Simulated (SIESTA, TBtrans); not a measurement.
**Green-function transport: 21 atomic layers of AlAs(001), As-terminated, between Pd(100) leads (relaxed at zero bias, lead layers held)**

Aim: how much does the transmission of 21 atomic layers of AlAs(001), As-terminated, between Pd(100) leads (relaxed at zero bias, lead layers held) hang on the level of theory, and what does each level cost? The current runs along the third cell vector; the first and last atoms are layers of the leads.

Method: PBE, numerical atomic orbitals (DZP), PseudoDojo norm-conserving files converted to PSML; other levels are named step by step, in the first sound run; inputs show where later runs differ, in SIESTA 5.4.2 and TBtrans 5.4.2.

Most raw output is cut from this account.

In doubt: a PseudoDojo file used here is known to give poor structures and forces, which bears on pressures, cells, forces and phonons.

### Step 1. The starting structure

The cell holds 47 atoms: 26 Pd, 11 As and 10 Al. Cell: a = 3.940 Å, b = 3.940 Å, c = 56.576 Å, α = 90.0°, β = 90.0°, γ = 90.0°. Regions: left electrode layer, 8 atoms (8 Pd); scattering region, 31 atoms (10 Pd, 11 As and 10 Al); right electrode layer, 8 atoms (8 Pd). The structure's axis is c.

### Step 2. Relaxation with the leads held

The cell was put together by a script, and a conductance hangs on how the channel binds, so the channel relaxes first, in a cell of fixed length. The input lists the atoms that are held; the electrode layers are among them, since they must match the electrode run.

File RELAX.fdf:

```
SystemLabel RELAX
NumberOfAtoms 47
NumberOfSpecies 3
%block ChemicalSpeciesLabel
  1 46 Pd
  2 33 As
  3 13 Al
%endblock ChemicalSpeciesLabel
LatticeConstant 1.0 Ang
%block LatticeVectors
  3.940000 0.000000 0.000000
  0.000000 3.940000 0.000000
  0.000000 0.000000 56.575738
%endblock LatticeVectors
AtomicCoordinatesFormat Ang
%block AtomicCoordinatesAndAtomicSpecies
  0.000000 0.000000 0.985000 1
  1.970000 1.970000 0.985000 1
  1.970000 0.000000 2.955000 1
  0.000000 1.970000 2.955000 1
  0.000000 0.000000 4.925000 1
  1.970000 1.970000 4.925000 1
  1.970000 0.000000 6.895000 1
  0.000000 1.970000 6.895000 1
  0.000000 0.000000 8.865000 1
  1.970000 1.970000 8.865000 1
  1.970000 0.000000 10.835000 1
  0.000000 1.970000 10.835000 1
  0.000000 0.000000 12.622372 2
  1.970000 0.000000 14.090422 3
  1.970000 1.970000 15.558472 2
  0.000000 1.970000 17.026521 3
  0.000000 0.000000 18.494571 2
  1.970000 0.000000 19.962621 3
  1.970000 1.970000 21.430670 2
  0.000000 1.970000 22.898720 3
  0.000000 0.000000 24.366770 2
  1.970000 0.000000 25.834819 3
  1.970000 1.970000 27.302869 2
  0.000000 1.970000 28.770919 3
  0.000000 0.000000 30.238968 2
  1.970000 0.000000 31.707018 3
  1.970000 1.970000 33.175068 2
  0.000000 1.970000 34.643118 3
  0.000000 0.000000 36.111167 2
  1.970000 0.000000 37.579217 3
  1.970000 1.970000 39.047267 2
  0.000000 1.970000 40.515316 3
  0.000000 0.000000 41.983366 2
  1.970000 0.000000 43.770738 1
  0.000000 1.970000 43.770738 1
  0.000000 0.000000 45.740738 1
  1.970000 1.970000 45.740738 1
  1.970000 0.000000 47.710738 1
  0.000000 1.970000 47.710738 1
  0.000000 0.000000 49.680738 1
  1.970000 1.970000 49.680738 1
  1.970000 0.000000 51.650738 1
  0.000000 1.970000 51.650738 1
  0.000000 0.000000 53.620738 1
  1.970000 1.970000 53.620738 1
  1.970000 0.000000 55.590738 1
  0.000000 1.970000 55.590738 1
%endblock AtomicCoordinatesAndAtomicSpecies
XC.Functional GGA
XC.Authors PBE
PAO.BasisSize DZP
PAO.EnergyShift 0.01 Ry
PAO.SplitNorm 0.15
Mesh.Cutoff 200 Ry
ElectronicTemperature 1200 K
Spin non-polarized
MaxSCFIterations 100
SCF.MustConverge false
SCF.DM.Tolerance 0.001
SCF.H.Tolerance 0.01 eV
SCF.Mixer.Method Pulay
SCF.Mixer.Weight 0.1
SCF.Mixer.History 8
WriteMullikenPop 1
%block kgrid.MonkhorstPack
  3 0 0 0.0
  0 3 0 0.0
  0 0 1 0.0
%endblock kgrid.MonkhorstPack
MD.TypeOfRun Broyden
MD.Steps 14
MD.MaxForceTol 0.1 eV/Ang
MD.MaxDispl 0.15 Ang
Geometry.Must.Converge false
WriteForces true
WriteMDXmol true
%block Geometry.Constraints
  atom [1 -- 8]
  atom [40 -- 47]
%endblock Geometry.Constraints
```

Command:

```sh
OMP_NUM_THREADS=1 mpirun -n 4 siesta RELAX.fdf > relax.out
```

Wall time 11 min (4 MPI ranks of Arm Neoverse V1, shared host); peak memory 1.3 GiB.

Step by step:

| step | energy less that of the first step (eV) |
| --- | --- |
| 1 | 0.0000 |
| 2 | -0.1000 |
| 3 | -0.2570 |

The atoms that moved most (Å):

| atom | dx | dy | dz | length |
| --- | --- | --- | --- | --- |
| Pd12 | 0.000 | 0.000 | 0.108 | 0.108 |
| Pd34 | 0.000 | 0.000 | -0.108 | 0.108 |
| As13 | 0.000 | 0.000 | -0.097 | 0.097 |
| As33 | 0.000 | 0.000 | 0.096 | 0.096 |
| Pd9 | 0.000 | 0.000 | 0.028 | 0.028 |
| Pd36 | 0.000 | 0.000 | -0.027 | 0.027 |
| Pd38 | 0.000 | 0.000 | 0.011 | 0.011 |
| Pd37 | 0.000 | 0.000 | 0.010 | 0.010 |

This step gave:

* free energy: -128206.9015 eV
* Fermi energy: -4.583 eV
* orbitals: 822
* largest force component on a free atom: 0.07340 eV/Å
* geometry steps: 4

The path lists 3 of the run's 4 geometries; the energy of the last one is missing from the table. From the first geometry to the last the energy changes by -0.279 eV.

### Step 3. Bulk run of the lead

This step: PBE, numerical atomic orbitals (DZP), PseudoDojo norm-conserving files converted to PSML; periodic bulk run (SIESTA 5.4.2).

System of this step: principal layer of the lead. The cell holds 8 atoms: 8 Pd. Its edges and angles: a = 3.940 Å, b = 3.940 Å, c = 7.880 Å, α = 90.0°, β = 90.0°, γ = 90.0°. The structure's axis is c.

First the electrode alone: a periodic run of one principal layer, saved for the self-energies. Its Fermi level is the reference for all that follows.

File ELEC.fdf:

```
SystemLabel ELEC
NumberOfAtoms 8
NumberOfSpecies 3
%block ChemicalSpeciesLabel
  1 46 Pd
  2 33 As
  3 13 Al
%endblock ChemicalSpeciesLabel
LatticeConstant 1.0 Ang
%block LatticeVectors
  3.940000 0.000000 0.000000
  0.000000 3.940000 0.000000
  0.000000 0.000000 7.880000
%endblock LatticeVectors
AtomicCoordinatesFormat Ang
%block AtomicCoordinatesAndAtomicSpecies
  0.000000 0.000000 0.985000 1
  1.970000 1.970000 0.985000 1
  1.970000 0.000000 2.955000 1
  0.000000 1.970000 2.955000 1
  0.000000 0.000000 4.925000 1
  1.970000 1.970000 4.925000 1
  1.970000 0.000000 6.895000 1
  0.000000 1.970000 6.895000 1
%endblock AtomicCoordinatesAndAtomicSpecies
XC.Functional GGA
XC.Authors PBE
PAO.BasisSize DZP
PAO.EnergyShift 0.01 Ry
PAO.SplitNorm 0.15
Mesh.Cutoff 300 Ry
ElectronicTemperature 300 K
Spin non-polarized
MaxSCFIterations 200
SCF.MustConverge true
SCF.DM.Tolerance 0.0001
SCF.H.Tolerance 0.001 eV
SCF.Mixer.Method Pulay
SCF.Mixer.Weight 0.05
SCF.Mixer.History 10
WriteMullikenPop 1
%block kgrid.MonkhorstPack
  6 0 0 0.0
  0 6 0 0.0
  0 0 12 0.0
%endblock kgrid.MonkhorstPack
Diag.ParallelOverK true
TS.HS.Save true
TS.DE.Save true
```

Command:

```sh
OMP_NUM_THREADS=1 mpirun -n 4 siesta ELEC.fdf > periodic.lead.out
```

It took 20 s on 4 MPI ranks; peak memory 0.88 GiB.

Numbers from this step:

```
free energy                                    : -29486.8661 eV
Fermi energy                                   : -5.559 eV
orbitals                                       : 152
largest coupling past the next principal layer : 0 eV
```

SIESTA lists orbital radii in bohr. The longest on the lead's atoms, 7.50 bohr, is 3.97 Å, so two such orbitals overlap up to 7.94 Å; the nearest atoms of layers two apart are 10.05 Å apart. The projectors of the pseudopotentials let the Hamiltonian reach a little farther than the overlap.

A principal layer may touch only the next one. The stored Hamiltonian has no element past the next layer.

### Step 4. The junction at zero bias, case PBE, DZP, periodic

This step: PBE, numerical atomic orbitals (DZP), PseudoDojo norm-conserving files converted to PSML; periodic run of the junction (SIESTA 5.4.2).

System of this step: 21 atomic layers of AlAs(001), As-terminated, between Pd(100) leads as built, then relaxed. The cell holds 47 atoms: 26 Pd, 11 As and 10 Al. Cell: a = 3.940 Å, b = 3.940 Å, c = 56.576 Å, α = 90.0°, β = 90.0°, γ = 90.0°. Regions: left electrode layer, 8 atoms (8 Pd); scattering region, 31 atoms (10 Pd, 11 As and 10 Al); right electrode layer, 8 atoms (8 Pd). The structure's axis is c.

The junction runs as a periodic cell, and its Hamiltonian is saved for the transmission.

File DEV.fdf:

```
SystemLabel DEV
NumberOfAtoms 47
NumberOfSpecies 3
%block ChemicalSpeciesLabel
  1 46 Pd
  2 33 As
  3 13 Al
%endblock ChemicalSpeciesLabel
LatticeConstant 1.0 Ang
%block LatticeVectors
  3.940000 0.000000 0.000000
  0.000000 3.940000 0.000000
  0.000000 0.000000 56.575738
%endblock LatticeVectors
AtomicCoordinatesFormat Ang
%block AtomicCoordinatesAndAtomicSpecies
  0.000000 0.000000 0.985000 1
  1.970000 1.970000 0.985000 1
  1.970000 0.000000 2.955000 1
  0.000000 1.970000 2.955000 1
  0.000000 0.000000 4.925000 1
  1.970000 1.970000 4.925000 1
  1.970000 0.000000 6.895000 1
  0.000000 1.970000 6.895000 1
  0.000000 0.000000 8.892685 1
  1.970000 1.970000 8.856078 1
  1.970000 0.000000 10.829993 1
  0.000000 1.970000 10.943176 1
  0.000000 0.000000 12.525428 2
  1.970000 0.000000 14.084269 3
  1.970000 1.970000 15.553916 2
  0.000000 1.970000 17.030591 3
  0.000000 0.000000 18.494693 2
  1.970000 0.000000 19.963616 3
  1.970000 1.970000 21.432192 2
  0.000000 1.970000 22.900022 3
  -0.000000 0.000000 24.369055 2
  1.970000 0.000000 25.835395 3
  1.970000 1.970000 27.302312 2
  0.000000 1.970000 28.769907 3
  0.000000 -0.000000 30.236387 2
  1.970000 0.000000 31.706018 3
  1.970000 1.970000 33.174888 2
  0.000000 1.970000 34.642735 3
  0.000000 0.000000 36.111718 2
  1.970000 0.000000 37.575101 3
  1.970000 1.970000 39.050927 2
  0.000000 1.970000 40.521246 3
  0.000000 0.000000 42.079835 2
  1.970000 0.000000 43.662583 1
  0.000000 1.970000 43.776083 1
  0.000000 0.000000 45.713964 1
  1.970000 1.970000 45.750496 1
  1.970000 0.000000 47.721633 1
  0.000000 1.970000 47.707528 1
  0.000000 0.000000 49.680738 1
  1.970000 1.970000 49.680738 1
  1.970000 0.000000 51.650738 1
  0.000000 1.970000 51.650738 1
  0.000000 0.000000 53.620738 1
  1.970000 1.970000 53.620738 1
  1.970000 0.000000 55.590738 1
  0.000000 1.970000 55.590738 1
%endblock AtomicCoordinatesAndAtomicSpecies
XC.Functional GGA
XC.Authors PBE
PAO.BasisSize DZP
PAO.EnergyShift 0.01 Ry
PAO.SplitNorm 0.15
Mesh.Cutoff 300 Ry
ElectronicTemperature 300 K
Spin non-polarized
MaxSCFIterations 200
SCF.MustConverge true
SCF.DM.Tolerance 0.0001
SCF.H.Tolerance 0.001 eV
SCF.Mixer.Method Pulay
SCF.Mixer.Weight 0.05
SCF.Mixer.History 10
WriteMullikenPop 1
%block kgrid.MonkhorstPack
  6 0 0 0.0
  0 6 0 0.0
  0 0 2 0.0
%endblock kgrid.MonkhorstPack
%block TS.Elecs
  Left
  Right
%endblock TS.Elecs
%block TS.Elec.Left
  HS ELEC.TSHS
  DM-init bulk
  chemical-potential Left
  semi-inf-direction -A3
  electrode-position 1
  bulk true
  Eta 0.0001 eV
  Out-of-core true
  tbt.Out-of-core false
%endblock TS.Elec.Left
%block TS.Elec.Right
  HS ELEC.TSHS
  DM-init bulk
  chemical-potential Right
  semi-inf-direction +A3
  electrode-position end -1
  bulk true
  Eta 0.0001 eV
  Out-of-core true
  tbt.Out-of-core false
%endblock TS.Elec.Right
%block TS.ChemPots
  Left
  Right
%endblock TS.ChemPots
%block TS.ChemPot.Left
  mu V/2
  contour.eq
    begin
      C-Left
      T-Left
    end
%endblock TS.ChemPot.Left
%block TS.Contour.C-Left
  part circle
  from -110.0 eV + V/2 to -10 kT + V/2
  points 40
  method g-legendre
%endblock TS.Contour.C-Left
%block TS.Contour.T-Left
  part tail
  from prev to inf
  points 10
  method g-fermi
%endblock TS.Contour.T-Left
%block TS.ChemPot.Right
  mu -V/2
  contour.eq
    begin
      C-Right
      T-Right
    end
%endblock TS.ChemPot.Right
%block TS.Contour.C-Right
  part circle
  from -110.0 eV - V/2 to -10 kT - V/2
  points 40
  method g-legendre
%endblock TS.Contour.C-Right
%block TS.Contour.T-Right
  part tail
  from prev to inf
  points 10
  method g-fermi
%endblock TS.Contour.T-Right
TS.Elecs.Neglect.Principal true
TS.Contours.Eq.Pole 2.5 eV
%block TS.Contours.nEq
  neq
%endblock TS.Contours.nEq
%block TS.Contour.nEq.neq
  part line
  from -|V|/2 - 5 kT to |V|/2 + 5 kT
  delta 0.02 eV
  method mid-rule
%endblock TS.Contour.nEq.neq
Diag.ParallelOverK true
SaveElectrostaticPotential true
DM.UseSaveDM true
SolutionMethod diagon
TS.HS.Save true
```

Command:

```sh
OMP_NUM_THREADS=1 mpirun -n 4 siesta DEV.fdf > periodic.scf0.out
```

Wall time 19 min (4 MPI ranks); peak memory 2.1 GiB.

Numbers from this step:

- free energy: -128206.7363 eV
- Fermi energy: -4.605 eV
- orbitals: 822
- lead step: 0.01095 eV

This run is periodic; the leads' self-energies come in only at the next step. Counted from each run's Fermi level, the end layer's on-site energies lie 0.011 eV from those of the bulk electrode, a small step on average.

### Step 5. Transmission at zero bias, case PBE, DZP, periodic

This step: PBE, numerical atomic orbitals (DZP), PseudoDojo norm-conserving files converted to PSML; Hamiltonian of the periodic cell between leads' self-energies (TBtrans 5.4.2).

With the Hamiltonian fixed, the transmission follows on an energy grid along the real axis; no further self-consistency is needed.

File TBT.fdf:

```
TS.Voltage 0 eV
TBT.HS DEV.TSHS
%block TBT.k
  8 0 0 0.0
  0 8 0 0.0
  0 0 1 0.0
%endblock TBT.k
%block TBT.Contour.line
  from -1.02 eV to 1.02 eV
  delta 0.04 eV
  method mid-rule
%endblock TBT.Contour.line
TBT.T.Bulk true
TBT.DOS.Gf true
TBT.T.Eig 3
TBT.Elecs.Eta 0.0001 eV
%include DEV.fdf
```

Command:

```sh
OMP_NUM_THREADS=1 mpirun -n 4 tbtrans TBT.fdf > periodic.tbt0.out
```

Elapsed: 2.8 min, on 4 MPI ranks; peak memory 0.27 GiB.

Numbers from this step:

```
transmission at the Fermi level : 4.13e-5
open channels of the lead       : 3.509
conductance                     : 3.33e-5 G₀
conductance per area            : 1.66e10 S/m²
```

One spin. Table of transmission by energy, zero at the Fermi level:

energy (eV), log10 transmission and a bar from the least value:
```
   -1.000       -1.2 ##############################
   -0.920       -3.3 ############
   -0.800       -3.8 ########
   -0.720       -4.0 ######
   -0.600       -4.2 ####
   -0.520       -4.3 ###
   -0.440       -4.4 ###
   -0.320       -4.5 ##
   -0.240       -4.5 ##
   -0.160       -4.5 #
   -0.040       -4.5 ##
    0.000       -4.4 ###
    0.040       -4.5 #
    0.160       -4.7 
    0.240       -4.7 
    0.320       -4.6 #
    0.440       -4.5 #
    0.520       -4.2 ####
    0.600       -4.3 ###
    0.720       -4.1 ######
    0.800       -3.8 ########
    0.920       -3.1 ##############
    0.960       -1.5 ###########################
    1.000       -2.0 #######################
```

At the mean Fermi level; k in fractions of b1, b2. Transmission by k:

| k1 | k2 | weight | t |
| --- | --- | --- | --- |
| -0.375 | 0 | 0.03125 | 2.80e-5 |
| -0.25 | 0 | 0.03125 | 1.04e-4 |
| -0.125 | 0 | 0.03125 | 5.06e-5 |
| 0 | 0 | 0.01562 | 0.00105 |
| 0.5 | 0 | 0.01562 | 4.56e-5 |
| -0.375 | 0.125 | 0.03125 | 1.14e-6 |
| -0.25 | 0.125 | 0.03125 | 2.29e-6 |
| -0.125 | 0.125 | 0.03125 | 1.16e-5 |
| 0 | 0.125 | 0.03125 | 4.61e-5 |
| 0.125 | 0.125 | 0.03125 | 1.16e-5 |
| 0.25 | 0.125 | 0.03125 | 2.29e-6 |
| 0.375 | 0.125 | 0.03125 | 1.14e-6 |
| 0.5 | 0.125 | 0.03125 | 1.42e-7 |
| -0.375 | 0.25 | 0.03125 | 9.58e-9 |
| -0.25 | 0.25 | 0.03125 | 6.23e-7 |
| -0.125 | 0.25 | 0.03125 | 2.32e-6 |
| 0 | 0.25 | 0.03125 | 1.03e-4 |
| 0.125 | 0.25 | 0.03125 | 2.32e-6 |
| 0.25 | 0.25 | 0.03125 | 6.23e-7 |
| 0.375 | 0.25 | 0.03125 | 9.58e-9 |
| 0.5 | 0.25 | 0.03125 | 5.16e-15 |
| -0.375 | 0.375 | 0.03125 | 1.14e-5 |
| -0.25 | 0.375 | 0.03125 | 9.89e-9 |
| -0.125 | 0.375 | 0.03125 | 1.24e-6 |
| 0 | 0.375 | 0.03125 | 2.77e-5 |
| 0.125 | 0.375 | 0.03125 | 1.24e-6 |
| 0.25 | 0.375 | 0.03125 | 9.89e-9 |
| 0.375 | 0.375 | 0.03125 | 1.14e-5 |
| 0.5 | 0.375 | 0.03125 | 3.44e-8 |
| -0.375 | 0.5 | 0.03125 | 5.42e-8 |
| -0.25 | 0.5 | 0.03125 | 1.72e-14 |
| -0.125 | 0.5 | 0.03125 | 1.44e-7 |
| 0 | 0.5 | 0.01562 | 4.48e-5 |
| 0.5 | 0.5 | 0.01562 | 6.64e-4 |

Mulliken DOS an atom, one spin over height of the atomic layer and energy from the Fermi level.

log10 of the mean of each cell in states/eV. Values, 12 rows by 16 columns:
```
-0.5 -0.6 -1.0 -1.1 -1.0 -0.9 -1.0 -0.8 -0.9 -0.9 -0.9 -1.2 -1.1 -0.7 -0.7 -1.0
-0.6 -0.8 -1.2 -1.7 -2.2 -2.6 -3.0 -3.1 -3.0 -2.7 -2.3 -1.9 -1.5 -0.9 -0.8 -1.0
-0.5 -0.9 -1.3 -1.8 -2.2 -2.7 -3.0 -3.2 -3.1 -2.8 -2.4 -2.0 -1.5 -1.0 -0.9 -1.0
-0.2 -0.8 -1.2 -1.7 -2.2 -2.8 -3.2 -3.4 -3.3 -2.9 -2.4 -1.9 -1.4 -0.9 -0.7 -0.9
-0.3 -0.7 -1.2 -1.7 -2.3 -2.9 -3.3 -3.6 -3.5 -3.0 -2.5 -1.9 -1.4 -0.8 -0.6 -0.5
-0.1 -0.7 -1.1 -1.7 -2.2 -2.7 -3.2 -3.5 -3.3 -2.9 -2.4 -1.9 -1.4 -0.9 -0.4 -0.1
 0.1 -0.6 -1.0 -1.6 -2.1 -2.6 -3.1 -3.4 -3.3 -2.8 -2.4 -1.8 -1.3 -0.8 -0.2  0.1
 0.2 -0.5 -0.9 -1.6 -2.1 -2.7 -3.1 -3.4 -3.3 -2.8 -2.3 -1.7 -1.2 -0.7 -0.1  0.1
 0.3 -0.5 -1.1 -1.7 -2.2 -2.7 -3.2 -3.5 -3.3 -2.9 -2.4 -1.8 -1.3 -0.8  0.0  0.0
 0.2 -0.6 -1.1 -1.7 -2.2 -2.7 -3.1 -3.4 -3.3 -2.8 -2.4 -1.9 -1.4 -0.9 -0.2  0.0
 0.1 -0.6 -1.2 -1.8 -2.2 -2.6 -2.9 -3.1 -3.0 -2.7 -2.4 -1.9 -1.4 -0.9 -0.2  0.0
 0.1 -0.6 -1.2 -1.4 -1.3 -1.2 -1.0 -1.0 -1.1 -1.1 -1.2 -1.3 -1.4 -1.0 -0.2  0.0
```
Columns: height of the atomic layer (Å) from 8.87 to 47.7 (not evenly spaced); rows upwards: energy from the Fermi level (eV) from -1 to 1.

One spin. Open channels of the lead against energy, zero at the Fermi level:

| energy (eV) | open channels of the lead |
| --- | --- |
| -1.000 | 4.49 |
| -0.920 | 4.56 |
| -0.800 | 4.25 |
| -0.720 | 4.62 |
| -0.600 | 4.56 |
| -0.520 | 4.37 |
| -0.440 | 4.50 |
| -0.320 | 4.68 |
| -0.240 | 4.62 |
| -0.160 | 4.93 |
| -0.040 | 3.68 |
| 0.000 | 3.51 |
| 0.040 | 3.01 |
| 0.160 | 1.64 |
| 0.240 | 1.83 |
| 0.320 | 1.33 |
| 0.440 | 1.27 |
| 0.520 | 1.27 |
| 0.600 | 1.27 |
| 0.720 | 1.27 |
| 0.800 | 1.27 |
| 0.920 | 1.27 |
| 1.000 | 1.51 |

One spin; device region. Density of states, device against energy, zero at the Fermi level; read off at these points:

energy (eV), density of states, device (states/eV) and a bar:
```
   -1.000       14.7 #####################
   -0.960       10.2 #############
   -0.880       10.6 ##############
   -0.840       11.9 ################
   -0.800       10.3 ##############
   -0.720        9.8 #############
   -0.680        9.9 #############
   -0.640       10.1 #############
   -0.560       12.9 ##################
   -0.520       14.8 #####################
   -0.440       20.4 ##############################
   -0.400       13.1 ##################
   -0.360       12.8 ##################
   -0.280       14.1 ####################
   -0.240       16.5 ########################
   -0.200       14.4 ####################
   -0.120       11.5 ################
   -0.080       12.3 #################
   -0.040        9.3 ############
    0.000       11.7 ################
    0.040        7.8 ##########
    0.080        6.6 ########
    0.120        7.6 #########
    0.200        3.8 ###
    0.240        4.9 #####
    0.280        4.4 ####
    0.360        3.7 ###
    0.400        3.9 ###
    0.440        4.4 ####
    0.520        3.3 ##
    0.560        2.1 
    0.640        2.0 
    0.680        2.3 #
    0.720        3.3 ##
    0.800        1.9 
    0.840        2.2 
    0.880        4.1 ####
    0.960        9.4 ############
    1.000        3.2 ##
```

The eigenchannel transmission by energy, zero at the Fermi level:

| energy (eV) | channel 1 | channel 2 | channel 3 |
| --- | --- | --- | --- |
| -1.000 | 0.0634 | 0.00650 | 3.9e-4 |
| -0.920 | 3.5e-4 | 8.7e-5 | 5.0e-5 |
| -0.800 | 1.4e-4 | 1.1e-5 | 5.2e-6 |
| -0.720 | 9.8e-5 | 5.7e-6 | 1.3e-6 |
| -0.600 | 6.1e-5 | 2.7e-6 | 2.7e-7 |
| -0.520 | 4.8e-5 | 2.1e-6 | 1.2e-7 |
| -0.440 | 4.0e-5 | 1.1e-6 | 5.9e-8 |
| -0.320 | 3.1e-5 | 1.2e-6 | 2.0e-8 |
| -0.240 | 3.1e-5 | 1.3e-6 | 1.3e-8 |
| -0.160 | 2.7e-5 | 1.3e-6 | 1.1e-8 |
| -0.040 | 3.1e-5 | 1.5e-6 | 8.1e-9 |
| 0.000 | 4.0e-5 | 1.4e-6 | 2.6e-9 |
| 0.040 | 2.7e-5 | 1.6e-6 | 1.8e-9 |
| 0.160 | 1.7e-5 | 2.1e-6 | 1.3e-9 |
| 0.240 | 1.7e-5 | 2.6e-6 | 1.0e-9 |
| 0.320 | 2.0e-5 | 3.3e-6 | 6.1e-12 |
| 0.440 | 2.4e-5 | 4.9e-6 | 5.9e-16 |
| 0.520 | 5.9e-5 | 6.6e-6 | 7.1e-16 |
| 0.600 | 3.9e-5 | 9.2e-6 | 1.2e-15 |
| 0.720 | 7.3e-5 | 1.6e-5 | 6.5e-15 |
| 0.800 | 1.4e-4 | 2.5e-5 | 3.5e-14 |
| 0.920 | 7.5e-4 | 5.3e-5 | 5.2e-12 |
| 1.000 | 0.00924 | 3.9e-4 | 2.7e-6 |

The conductance is 3.3e-5 G0. That is a thermal mean; T at the Fermi level itself gives 4.1e-5 G0, and T(E) is not smooth near it. The largest eigenchannels at the Fermi level pass 4.0e-5 and 1.4e-6 (means over the transverse mesh). The layers next to the electrodes carry up to 3.1 times the density of states of their neighbours, as a mean over the energy window, which a clean join to the bulk electrodes would not give, so these densities of states aren't the junction's own. In two junctions of this kind that were run again with their own Hamiltonian in the electrode layers, the excess vanished and the conductance moved by 4 and 5 % (one of them with a smaller broadening too); single k-points can move more. By hand: With G0 = 2e²/h = 77.48 µS, G = 3.3e-5 × 77.48 µS = 0.00258 µS, a resistance of 388 MΩ a cell. Per area that is a resistance of 60.2 Ω µm². The largest transmission lies at normal incidence, 0.0010.

(Continued in part 2 of 2.)

[Logs are printed without paths, hosts, clocks, repeated set-up lines and the standing remarks that a program may print on its own settings, such as how far it seeks lower states.]

[Hosts, paths, dates, database ids (printed as entryN), source tags and the programs' standing remarks are cut or masked in the printed files.]
